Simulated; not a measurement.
Entries from a set of simulations; values are calculated unless marked as measured.

## How much does P in Mo(100), 2x2 scatter?

The cell holds 72 atoms: 71 Mo and 1 P. Its edges and angles: a = 6.294 Å, b = 6.294 Å, c = 28.323 Å, α = 90.0°, β = 90.0°, γ = 90.0°. It derives from Mo. Regions: lead, 40 atoms (40 Mo); scattering region, 32 atoms (31 Mo and 1 P). The structure is stacked along c, and the current runs across the ab planes.

```
method                                                          : plane-wave DFT, PBE, PAW files; ballistic transport by layer matching (Landauer), zero bias; PAW set soft_1 (and 1 further level or step)
program                                                         : unnamed code
settings of one run                                             : cutoff 420 eV, 4×4×1 k-mesh, Fermi-Dirac occupations, smearing width 0.1 eV, face Mo(100), defect P, site substitutional, lateral cell 2x2, PAW set soft 1
cost                                                            : 1 run, 7.6 min in all on 4 threads of Arm Neoverse V1, shared host (the runs of this entry)
notes                                                           : This run has no spin polarisation although its electron count is odd.
share of channels that pass, rigid                              : 0.669
area resistance, rigid                                          : 0.380 fΩ m²
resistivity per at.% from the area resistance, times 3/4, rigid : 7.24 µΩ cm
```

The plane of defects adds 0.38 fΩ m². Scaled to one atomic per cent that is 9.7 µΩ cm as it stands and 7.2 with the factor 3/4 for isotropic scattering on a spherical Fermi surface; with the reflection in place of the resistance taken as linear in the density it would be 4.8. These are rough estimates of the dilute value, not bounds. One P in each 2x2 cell reflects 33 % of the lead's channels.

[Logs are printed without paths, hosts, clocks, repeated set-up lines and the standing remarks that a program may print on its own settings, such as how far it seeks lower states.]

[Hosts, paths, dates, database ids (printed as entryN), source tags and the programs' standing remarks are cut or masked in the printed files.]
